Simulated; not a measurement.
# Stack of Ga2Se2 under In2S2, shifted by a third of the diagonal in a perpendicular field

Wanted: the out-of-plane response of the stack of Ga2Se2 under In2S2, shifted by a third of the diagonal. A positive field points along +c.

Main program and level: unnamed code; plane-wave DFT, PBE-D3(BJ), built-in PAW.

## 1. Starting point

The cell holds 8 atoms: 2 Se, 2 Ga, 2 S and 2 In. Cell: a = 3.861 Å, b = 3.861 Å, c = 56.232 Å, α = 90.0°, β = 90.0°, γ = 120.0°. Regions: layer 1: Ga2Se2, 4 atoms (2 Se and 2 Ga); layer 2: In2S2, 4 atoms (2 S and 2 In). Vacuum lies along c.

## 2. Relaxation

The starting cell is a guess, so the in-plane lattice and the atoms are relaxed first, with the slab cut off from its images along the normal.

File input.yaml:

```yaml
crystal:
  lattice:
    - [3.861, 0.0, 0.0]
    - [-1.9305, 3.343724084, 0.0]
    - [0.0, 0.0, 56.2316610768]
  atoms:
    - { symbol: Se, position: [0.3333333333, 0.6666666667, 0.3876819497] }
    - { symbol: Ga, position: [0.0, 0.0, 0.4066134994] }
    - { symbol: Ga, position: [0.0, 0.0, 0.4500054241] }
    - { symbol: Se, position: [0.3333333333, 0.6666666667, 0.4689369738] }
    - { symbol: S, position: [0.6666666667, 0.3333333333, 0.5231768796] }
    - { symbol: In, position: [0.3333333333, 0.6666666667, 0.5424947875] }
    - { symbol: In, position: [0.3333333333, 0.6666666667, 0.5930001424] }
    - { symbol: S, position: [0.6666666667, 0.3333333333, 0.6123180503] }
  periodic: [true, true, false]
kpoints:
  mp_grid: { grid: [12, 12, 1] }
hamiltonian:
  xc: pbe
  dispersion: d3bj
scf:
  occupations: { method: fermi_dirac, width: 0.05 }
  convergence: { dr2_threshold: 1.0e-09 }
relax:
  f_tol: 0.004
  max_steps: 90
  cell: {}
output:
  write_potential: true
  write_density: true
  volumetric_format: npy
```

The run is started by

```sh
$ dft run input.yaml --threads 4 --pin off --max-ram 8192MiB --backend cpu --events-out ev --progress --plain --runs-dir out
```

Numbers of over 12 decimals in the logs are rounded to 6 here.

Output:

```text
Warning: relax.cell: scf.convergence.dr2_threshold = 1e-9 eV is looser than the 1.56191402905e-10 eV advised for a relaxation that steers and ends on the stress (1e-10 eV for each atom of the cell: 8, times the square of relax.cell.stress_2d_tol = 0.05 N/m over 22.6 Å (the atoms' height at the walk's start and 5 Å past either face), 2.209e-2 GPa, over a crystal's default 0.05). What an SCF threshold leaves in a stress goes as its square root, and in the free energy as the threshold itself, and one threshold admits the most on a small cell: [figures from the program's tests cut] Set scf.convergence.dr2_threshold to 1.56191402905e-10 eV or tighter. [rest of the remark cut]
Engine: dft, x86_64-unknown-linux-gnu
Pseudopotentials: kind: paw
Pseudopotential: Se, paw, valence charge 16, recommended cutoff 420 eV (normal), Se.paw
Pseudopotential: Ga, paw, valence charge 13, recommended cutoff 420 eV (normal), Ga.paw
Pseudopotential: S, paw, valence charge 6, recommended cutoff 420 eV (normal), S.paw
Pseudopotential: In, paw, valence charge 13, recommended cutoff 420 eV (normal), In.paw
Functional definition: PBE
  parameter kappa = 0.804
  parameter beta = 0.066725
  exchange = pbe_x(kappa = kappa, mu = beta*pi^2/3)
  correlation = pbe_c(beta = beta)
Crystal: 8 atoms, lattice volume = 725.957 Å³
Basis set: ecut = 420 eV, 14251 PW (Γ), exchange–correlation on 54×54×768 points (8 copies of the dense FFT grid, shifted against one another)
Bands: 58, of which v1, the nominal top of the filled ones, is band 48 counted from 1 (47 counted from 0)
Symmetry: 6 space group operations
Space group: P3m1 (ITA 156), of the structure as read, at distance tolerance 9.0e-5 Å
k-points: 19 of 144 (time reversal used)
Non-local potential: Se, projectors of the file, l = 0: 2, l = 1: 2, l = 2: 3, l = 3: 1
Non-local potential: Ga, projectors of the file, l = 0: 2, l = 1: 2, l = 2: 3, l = 3: 1
Non-local potential: S, projectors of the file, l = 0: 2, l = 1: 2, l = 2: 2
Non-local potential: In, projectors of the file, l = 0: 2, l = 1: 2, l = 2: 2, l = 3: 2
PAW form: soft (Blöchl's): semilocal exchange-correlation on the pseudo side does not see the compensation charge
PAW one-centre angular grid: Se, 590 points (default); XC on 64 Gauss nodes
PAW one-centre angular grid: Ga, 590 points (default); XC on 64 Gauss nodes
PAW one-centre angular grid: S, 110 points (default); XC on 64 Gauss nodes
PAW one-centre angular grid: In, 590 points (default); XC on 64 Gauss nodes
Initial density: superposition of atomic densities (neutral atoms: chi_scale 0, normalization atom), corrected by the library's trained network
Initial wavefunctions: pseudopotential atomic-orbital guess
Functional: x = pbe(κ = 0.804, μ = 0.219515), c = pbe(β = 0.066725)
SCF iter   1: F=—  HF=-31510.290028 eV  |F-HF|=—  |Δ(HF+E_count)|=         —  Δρ=1.11e-3  dr2=5.84e-2  ethr=1.77e-3  ⟨swp⟩=12.9  Hψ=6296  notcnv=0  defer=10
preconditioner: auto → Resta (q_TF=auto, 1.947 Å⁻¹)  ε∞=1.7  [insulator: Δε(μ)=0.970 eV  Ē_g=14.013 eV  σ=0.050 eV  W_gap=1.00  n_scr=88 (ndim 8)  ℏωp=12.0 eV  f_vac=0.713  D(μ)=0.00/eV (n_scr^D=0)  ε∞_Penn≈1.7  vacuum switching on, ρ_ref=1.4e-2 e/Å³]
SCF iter   2: F=—  HF=-31510.296259 eV  |F-HF|=—  |Δ(HF+E_count)|=   6.23e-3  Δρ=1.17e-3  dr2=1.49e-1  ethr=6.08e-5  ⟨swp⟩=4.0  Hψ=2361  notcnv=0  defer=84
SCF iter   3: F=—  HF=-31510.281465 eV  |F-HF|=—  |Δ(HF+E_count)|=   1.48e-2  Δρ=3.63e-4  dr2=5.70e-3  ethr=6.08e-5  ⟨swp⟩=3.7  Hψ=1587  notcnv=0  defer=80
SCF iter   4: F=—  HF=-31510.281350 eV  |F-HF|=—  |Δ(HF+E_count)|=   1.15e-4  Δρ=1.89e-4  dr2=4.38e-4  ethr=5.93e-6  ⟨swp⟩=2.7  Hψ=2102  notcnv=0  defer=78
SCF iter   5: F=—  HF=-31510.281568 eV  |F-HF|=—  |Δ(HF+E_count)|=   2.18e-4  Δρ=8.40e-5  dr2=2.21e-4  ethr=4.56e-7  ⟨swp⟩=3.1  Hψ=1828  notcnv=0  defer=78
SCF iter   6: F=—  HF=-31510.281622 eV  |F-HF|=—  |Δ(HF+E_count)|=   5.37e-5  Δρ=5.06e-5  dr2=9.76e-5  ethr=2.30e-7  ⟨swp⟩=2.9  Hψ=1366  notcnv=0  defer=78
SCF iter   7: F=—  HF=-31510.281598 eV  |F-HF|=—  |Δ(HF+E_count)|=   2.43e-5  Δρ=2.55e-5  dr2=1.80e-5  ethr=1.02e-7  ⟨swp⟩=2.2  Hψ=1313  notcnv=0  defer=78
SCF iter   8: F=—  HF=-31510.281603 eV  |F-HF|=—  |Δ(HF+E_count)|=   5.24e-6  Δρ=7.67e-6  dr2=1.14e-6  ethr=1.87e-8  ⟨swp⟩=2.7  Hψ=1502  notcnv=0  defer=78
SCF iter   9: F=—  HF=-31510.281740 eV  |F-HF|=—  |Δ(HF+E_count)|=   1.38e-4  Δρ=3.81e-6  dr2=9.71e-8  ethr=1.18e-9  ⟨swp⟩=2.7  Hψ=1922  notcnv=0  defer=78
SCF iter  10: F=—  HF=-31510.281740 eV  |F-HF|=—  |Δ(HF+E_count)|=   7.93e-8  Δρ=1.51e-6  dr2=2.76e-8  ethr=1.01e-10  ⟨swp⟩=2.9  Hψ=2527  notcnv=0  defer=78
SCF iter  11: F=—  HF=-31510.281741 eV  |F-HF|=—  |Δ(HF+E_count)|=   1.75e-8  Δρ=7.66e-7  dr2=9.13e-9  ethr=2.88e-11  ⟨swp⟩=2.5  Hψ=1833  notcnv=0  defer=78
SCF iter  12: F=—  HF=-31510.281741 eV  |F-HF|=—  |Δ(HF+E_count)|=   2.72e-9  Δρ=3.34e-7  dr2=7.32e-9  ethr=9.51e-12  ⟨swp⟩=2.9  Hψ=1930  notcnv=0  defer=78
SCF iter  13: F=-31510.281741 eV  HF=-31510.281741 eV  |F-HF|=7.57e-10  |Δ(HF+E_count)|=   1.10e-9  Δρ=1.91e-7  dr2=7.73e-10  ethr=1.04e-12  ⟨swp⟩=9.1  Hψ=8033  notcnv=0
SCF 1 converged in 13 iterations: F = -31510.281741 eV  dr2 = 7.73e-10
  greatest PAW one-centre occupation: 1.000 electrons in one spin orbital (limit 2), on the Se atom at site 3 (counted from 0), in its partial waves of l = 2
relax step   1: F+E_penalty+E_count = -31510.28174051 eV  Δ(F+E_penalty+E_count) = +0.000e0 eV  max|allowed force component| = 9.801e-1 eV/Å  Δτ_max = 0.0000 Å  P = +2.182 N/m  Ω = 725.957 Å³  fix = [c, alpha, beta]  reactions: c +0.000 N/m  (13 SCF iters, accepted)
Crystal: 8 atoms, lattice volume = 706.662 Å³
Basis set: ecut = 420 eV, 13843 PW (Γ), exchange–correlation on 54×54×768 points (8 copies of the dense FFT grid, shifted against one another)
Initial density: handed on by an earlier stage of this run
Initial wavefunctions: those handed on with the density
iter 1 solved again at ethr=1.54e-4 eV; its pass at ethr=3.10e-3 eV (dr2=1.48e-1 eV) is discarded
SCF iter   1: F=—  HF=-31510.376290 eV  |F-HF|=—  |Δ(HF+E_count)|=         —  Δρ=3.76e-3  dr2=1.50e-1  ethr=1.54e-4  ⟨swp⟩=3.3  Hψ=6637  notcnv=0
preconditioner: auto → Resta (q_TF=auto, 1.956 Å⁻¹)  ε∞=1.8  [insulator: Δε(μ)=1.351 eV  Ē_g=13.872 eV  σ=0.050 eV  W_gap=1.00  n_scr=76 (ndim 8)  ℏωp=12.2 eV  f_vac=0.710  D(μ)=0.00/eV (n_scr^D=0)  ε∞_Penn≈1.8  vacuum switching on, ρ_ref=1.4e-2 e/Å³]
SCF iter   2: F=—  HF=-31510.346576 eV  |F-HF|=—  |Δ(HF+E_count)|=   2.97e-2  Δρ=2.10e-3  dr2=4.52e-2  ethr=1.54e-4  ⟨swp⟩=3.9  Hψ=2051  notcnv=0
[...]
SCF iter  11: F=—  HF=-31510.423915 eV  |F-HF|=—  |Δ(HF+E_count)|=   2.90e-8  Δρ=6.97e-7  dr2=9.04e-9  ethr=2.39e-11  ⟨swp⟩=3.0  Hψ=2005  notcnv=0  defer=53
SCF iter  12: F=—  HF=-31510.423915 eV  |F-HF|=—  |Δ(HF+E_count)|=   4.44e-9  Δρ=3.29e-7  dr2=4.90e-9  ethr=9.42e-12  ⟨swp⟩=3.3  Hψ=1791  notcnv=0  defer=53
SCF iter  13: F=-31510.423915 eV  HF=-31510.423915 eV  |F-HF|=5.38e-10  |Δ(HF+E_count)|=  2.04e-10  Δρ=1.42e-7  dr2=4.09e-10  ethr=1.04e-12  ⟨swp⟩=8.9  Hψ=7801  notcnv=0
SCF 3 converged in 13 iterations: F = -31510.423915 eV  dr2 = 4.09e-10
relax step   3: F+E_penalty+E_count = -31510.42391498 eV  Δ(F+E_penalty+E_count) = -8.496e-2 eV  max|allowed force component| = 4.604e-2 eV/Å  Δτ_max = 0.1937 Å  P = -0.258 N/m  Ω = 714.136 Å³  energy of the carried Pulay correction = +6.583e-4 eV  fix = [c, alpha, beta]  reactions: c -0.000 N/m  (13 SCF iters, accepted)
[...]
relax step   4: F+E_penalty+E_count = -31510.42497033 eV  Δ(F+E_penalty+E_count) = -1.055e-3 eV  max|allowed force component| = 2.132e-2 eV/Å  Δτ_max = 0.0294 Å  P = -0.096 N/m  Ω = 712.705 Å³  energy of the carried Pulay correction = +7.388e-4 eV  fix = [c, alpha, beta]  reactions: c -0.000 N/m  (10 SCF iters, accepted)
[...]
relax step   5: F+E_penalty+E_count = -31510.42515221 eV  Δ(F+E_penalty+E_count) = -1.819e-4 eV  max|allowed force component| = 7.392e-3 eV/Å  Δτ_max = 0.0062 Å  P = -0.025 N/m  Ω = 711.717 Å³  energy of the carried Pulay correction = +7.944e-4 eV  fix = [c, alpha, beta]  reactions: c -0.000 N/m  (9 SCF iters, accepted)
[...]
relax step   6: F+E_penalty+E_count = -31510.42517035 eV  Δ(F+E_penalty+E_count) = -1.814e-5 eV  max|allowed force component| = 6.683e-3 eV/Å  Δτ_max = 0.0028 Å  P = +0.001 N/m  Ω = 711.523 Å³  energy of the carried Pulay correction = +8.053e-4 eV  fix = [c, alpha, beta]  reactions: c +0.000 N/m  (8 SCF iters, accepted)
[...]
relax step   7: F+E_penalty+E_count = -31510.42517461 eV  Δ(F+E_penalty+E_count) = -4.260e-6 eV  max|allowed force component| = 1.488e-4 eV/Å  Δτ_max = 0.0011 Å  P = -0.000 N/m  Ω = 711.500 Å³  energy of the carried Pulay correction = +8.066e-4 eV  fix = [c, alpha, beta]  reactions: c -0.000 N/m  (7 SCF iters, accepted)
Initial wavefunctions: pseudopotential atomic-orbital guess (no wavefunctions were taken with the density)
iter 1 solved again at ethr=1.45e-7 eV; its pass at ethr=3.10e-3 eV (dr2=1.39e-4 eV) is discarded
SCF iter   1: F=—  HF=-31510.424372 eV  |F-HF|=—  |Δ(HF+E_count)|=         —  Δρ=1.39e-5  dr2=2.99e-7  ethr=1.45e-7  ⟨swp⟩=6.4  Hψ=11383  notcnv=0
SCF iter   2: F=—  HF=-31510.424396 eV  |F-HF|=—  |Δ(HF+E_count)|=   2.38e-5  Δρ=8.44e-6  dr2=1.63e-7  ethr=3.12e-10  ⟨swp⟩=3.1  Hψ=2742  notcnv=0
SCF iter   3: F=—  HF=-31510.424396 eV  |F-HF|=—  |Δ(HF+E_count)|=   8.66e-8  Δρ=1.82e-6  dr2=2.67e-8  ethr=1.69e-10  ⟨swp⟩=2.0  Hψ=1792  notcnv=0
SCF iter   4: F=—  HF=-31510.424396 eV  |F-HF|=—  |Δ(HF+E_count)|=  8.88e-10  Δρ=9.18e-7  dr2=7.48e-8  ethr=2.78e-11  ⟨swp⟩=3.0  Hψ=2274  notcnv=0
SCF iter   5: F=—  HF=-31510.424396 eV  |F-HF|=—  |Δ(HF+E_count)|=   7.36e-9  Δρ=3.69e-7  dr2=1.03e-9  ethr=1.04e-12  ⟨swp⟩=15.2  Hψ=9869  notcnv=0
SCF iter   6: F=-31510.424396 eV  HF=-31510.424396 eV  |F-HF|=8.22e-10  |Δ(HF+E_count)|=  7.28e-12  Δρ=1.38e-7  dr2=1.38e-10  ethr=1.04e-12  ⟨swp⟩=8.4  Hψ=6275  notcnv=0
SCF 8 converged in 6 iterations: F = -31510.424396 eV  dr2 = 1.38e-10
relax step   8: F+E_penalty+E_count = -31510.42439595 eV  Δ(F+E_penalty+E_count) = +7.787e-4 eV  max|allowed force component| = 1.921e-4 eV/Å  Δτ_max = 0.0000 Å  P = -0.001 N/m  Ω = 711.500 Å³  fix = [c, alpha, beta]  reactions: c -0.000 N/m  stress off target by 1.14e-3 N/m on what of the cell is left free  SCF on the basis re-selected at this cell (its energy is not comparable with the rows above)  (6 SCF iters)
basis re-selected at this cell: Δ(F+E_penalty+E_count) = +7.787e-4 eV, ΔP = -0.001 N/m vs the last step (what re-selecting the basis moved, of the pressure what is left beyond the Pulay correction that the steps carried, after the strain that the cell walked since its last selection, with what the two solves' SCF thresholds leave and, on support functions, any second-order correction that the steps lacked; it is no m [...]
WARN: The output density's exchange-correlation potential varies sharply where the density is thin. Do not read a vacuum level from v_tot or v_xc, or from such a field of the output density. On a cell that repeats whose density bears no net charge and no dipole along the vacuum's axis use v_es (v_loc + v_h of the components); under efield.dipole_correction with no amplitude use v_es + v_field, which holds any externa [...]
SCF converged after 6 iterations
Free energy (F): -31510.424396 eV
Harris-Foulkes:  -31510.424396 eV  (|F-HF|=8.22e-10)
Internal energy: -31510.424396 eV  (E = F + TS)
E sigma→0 (E₀):  -31510.424396 eV
Entropy (-TS):   -0.000000 eV (-0.000 meV/atom)
Fermi energy:    -4.972405 eV
--- Per-component energies (eV) ---
  E_band       = -2247.959124
  E_kinetic    = 1165.854619
  E_local      = -607931.786582  (includes V_loc(G=0)·N_el)
  E_nonlocal   = 450.263309
  E_hartree    = 302877.079132
  E_xc         = -969.754969
  E_vxc        = -683.484123  (∫ρ·V_xc dr)
  E_paw        = -17311.901082  (= ΣΔE_a)
  E_vpaw       = -1002.964969  (= ΣTr[D̂ρ^β])
  E_aug_tail   = -0.001317  (compensation charges beyond the density's cutoff)
  E_ewald      = 290211.825891
  E_disp       = -2.003398  (pairwise vdW)
  E_smearing   = -0.000000  (= −TS)
  E_closure    = -0.000000  (closes the sum)
  Σ components = -31510.424396   (vs F -31510.424396, Δ=0.00e0)
--- Forces (eV/Å), atoms counted from 1 ---
  atom   1  Se     0.00000000     0.00000000    -0.00002516
  atom   2  Ga     0.00000000    -0.00000000    -0.00005435
  atom   3  Ga     0.00000000    -0.00000000    -0.00019200
  atom   4  Se     0.00000000     0.00000000    -0.00001565
  atom   5  S      0.00000000     0.00000000    -0.00000992
  atom   6  In     0.00000000    -0.00000000     0.00013484
  atom   7  In     0.00000000    -0.00000000    -0.00000804
  atom   8  S      0.00000000     0.00000000     0.00017114
  max |Σ_I F_I| component: 8.64e-7 eV/Å
--- 2D stress c σ (N/m, compression-positive) ---
       -0.001143       0.000000      -0.000000
        0.000000      -0.001143       0.000000
       -0.000000       0.000000      -0.000000
  P = ½ c Tr σ = -0.0011 N/m
--- Band table (eV; the first three rows and the last of 19) ---
  k-point 0: bands = [... 44 lower, -6.5561, -6.4186, -6.4186, -5.7362, -4.4204, -3.8007, -3.0864, -2.8998, ... 6 higher]
  k-point 1: bands = [... 44 lower, -6.6661, -6.5163, -6.5116, -5.6602, -4.0588, -3.4480, -2.6707, -2.5570, ... 6 higher]
  k-point 2: bands = [... 44 lower, -6.9382, -6.7609, -6.4728, -5.7001, -3.5607, -2.9525, -2.5827, -2.2706, ... 6 higher]
  k-point 18: bands = [... 44 lower, -7.8272, -7.4381, -7.3813, -7.0768, -3.7890, -3.1943, -2.8251, -2.5505, ... 6 higher]
  the weakly bound empty levels are not read free of the cell's end (no_gap_told)
--- Relaxed structure (7 steps of the walk, 7 accepted, 1 SCFs on fresh bases) ---
  F+E_penalty+E_count = -31510.42439595 eV   max|allowed force component| = 1.921e-4 eV/Å   (the final SCF, on the basis selected at the relaxed cell)
  cell:  # Å, volume = 711.5003 Å³
    - [3.822362, -2.859804882193519e-18, 0]
    - [-1.911181, 3.310262, 0]
    - [0, 0, 56.2316610768]
  atoms:
    - { symbol: Se, position: [0.333333, 0.666667, 0.384584] }
    - { symbol: Ga, position: [-9.251858538489118e-17, 1.7347234758152478e-17, 0.405159] }
    - { symbol: Ga, position: [-9.251858538489118e-17, 1.7347234758152478e-17, 0.448682] }
    - { symbol: Se, position: [0.333333, 0.666667, 0.469147] }
    - { symbol: S, position: [0.666667, 0.333333, 0.522596] }
    - { symbol: In, position: [0.333333, 0.666667, 0.544297] }
    - { symbol: In, position: [0.333333, 0.666667, 0.593999] }
    - { symbol: S, position: [0.666667, 0.333333, 0.615763] }
```

Wall time 2.4 min (4 threads of Intel Xeon Platinum 8252C at 3.80GHz (Skylake/Cascade Lake), shared host); peak memory 1.7 GiB.

Step by step:

| step | energy less that of the first step (eV) | largest force component (eV/Å) | volume (Å³) |
| --- | --- | --- | --- |
| 1 | 0.0000 | 0.9801 | 725.96 |
| 2 | -0.0572 | 1.0638 | 706.66 |
| 3 | -0.1422 | 0.0460 | 714.14 |
| 4 | -0.1432 | 0.0213 | 712.70 |
| 5 | -0.1434 | 0.0074 | 711.72 |
| 6 | -0.1434 | 0.0067 | 711.52 |
| 7 | -0.1434 | 0.0001 | 711.50 |
| 8* | -0.1427 | 0.0002 | 711.50 |

Relaxation steps marked * repeat the geometry before them on a plane-wave basis chosen anew for their cell, so energy and pressure can jump there.

Forces are held to the 6 operations that the run works with; a distortion that breaks them can't arise in this run.

| cell as run | before | after | change |
| --- | --- | --- | --- |
| a (Å) | 3.861 | 3.822 | -1.0 % |
| b (Å) | 3.861 | 3.822 | -1.0 % |

The atoms that moved most (Å, along periodic axes as changes of fractional coordinates times the final cell, across vacuum about the mean position):

| atom | dx | dy | dz | length |
| --- | --- | --- | --- | --- |
| S8 | 0.000 | 0.000 | 0.194 | 0.194 |
| Se1 | 0.000 | 0.000 | -0.174 | 0.174 |
| In6 | 0.000 | 0.000 | 0.101 | 0.101 |
| Ga2 | 0.000 | 0.000 | -0.082 | 0.082 |
| Ga3 | 0.000 | 0.000 | -0.074 | 0.074 |
| In7 | 0.000 | 0.000 | 0.056 | 0.056 |
| S5 | 0.000 | 0.000 | -0.033 | 0.033 |
| Se4 | 0.000 | 0.000 | 0.012 | 0.012 |

The lattice constant a goes from 3.861 to 3.822 Å.

(Continued in part 2 of 2.)

[Logs are printed without paths, hosts, clocks, repeated set-up lines and the standing remarks that a program may print on its own settings, such as how far it seeks lower states.]

[Hosts, paths, dates, database ids (printed as entryN), source tags and the programs' standing remarks are cut or masked in the printed files.]

[Maps of the electrostatic potential energy from the program leave out the sawtooth potential of an applied field or a dipole correction, so their vacuum need not be flat; planar profiles and work functions include it.]
